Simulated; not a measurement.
## Au2S (model cell, started as antifluorite), mode at Γ of 223.5i cm⁻¹, pattern of space group no. 160: energy from the parent against largest atomic shift, fitted and tested on a withheld row

System: Au2S (model cell, started as antifluorite), mode at Γ of 223.5i cm⁻¹, pattern of space group no. 160, 1 S and 2 Au in the cell. Cell as run: a = 4.396, b = 4.396, c = 4.396 Å, angles 60.0, 60.0, 60.0°, 3 atoms. From the study “Au2S (model cell, started as antifluorite): a soft mode frozen in”.

Method: DFT PBE, scalar-relativistic, plane waves, PAW. Settings shared by all rows: cutoff 420 eV, 12×12×12 k-mesh, Methfessel-Paxton occupations, smearing width 0.15 eV. Each path keeps the symmetry of its pattern, so a lower phase may lie along a pattern not tried. Spin-orbit coupling is left out, which can matter for the heavy elements here. The starting cell was built on a prototype and not taken from a measurement, so the phase need not exist.

Results; the value marked ? is withheld:

| largest atomic shift (Å) | energy from the parent (meV/atom) |
| --- | --- |
| 0 | 0.0 |
| 0.04 | -1.7 |
| 0.08 | -6.4 |
| 0.14 | -17.4 |
| 0.22 | ? |
| 0.32 | -48.7 |
| 0.45 | -27.9 |
| 0.6 | 119.9 |

Q: Choose a law, fit it, and give the withheld energy from the parent (largest atomic shift = 0.22 Å).

**Law.** Measured from the parent, where it is zero, the energy is expanded in even powers of the amplitude, as for a mode whose two signs are alike. In symbols, E = c2 u² + c4 u⁴ + c6 u⁶, with energy from the parent in meV/atom.

**Fit.** Least squares on 6 rows gives c2 = -882.186, c4 = 4082.59 and c6 = -1964.57.

```
largest atomic shift (Å)  computed     fit  computed − fit
                    0.04      -1.7   -1.40           -0.30
                    0.08      -6.4   -5.48           -0.92
                    0.14     -17.4  -15.74           -1.66
                    0.32     -48.7  -49.64            0.94
                    0.45     -27.9  -27.54           -0.36
                     0.6     119.9  119.86            0.04
```

The quadratic term is negative, so the parent is unstable along this mode; the fit's minimum lies at u = 0.344 Å, 50.5 meV/atom down.

**Prediction.** At largest atomic shift = 0.22 Å the law predicts -33.36 meV/atom. The computed value is -34.4 meV/atom, 1.04 below the prediction (3.1 % of it). The row lies between fitted rows, so this is an interpolation. The miss is about equal to the rms residual of the fit, 0.89.

Wall times in the study that this comes from, which may hold more runs than are used here (PBE, Au2S, 3 atoms, cutoff 420 eV), all on 4 threads of Arm Neoverse V1, shared host:

| run | k-mesh | q-mesh | runs | wall time |
| --- | --- | --- | --- | --- |
| SCF | 6×6×6 | – | 1 | 0.65 s |
| cell relaxation | 6×6×6 | – | 1 | 3.2 s |
| cell relaxation | 10×10×10 | – | 1 | 4.8 s |
| cell relaxation | 12×12×12 | – | 2 | 4.8 to 58 s each |
| SCF | 12×12×12 | – | 18 | 1.3 to 21 s each |
| DFPT phonons | 12×12×12 | – | 1 | 19 s |
| DFPT phonons | 12×12×12 | 4×4×4 | 1 | 15 min |
| cell relaxation | 8×8×8 | – | 1 | 24 s |

[Logs are printed without paths, hosts, clocks, repeated set-up lines and the standing remarks that a program may print on its own settings, such as how far it seeks lower states.]

[Hosts, paths, dates, database ids (printed as entryN), source tags and the programs' standing remarks are cut or masked in the printed files.]
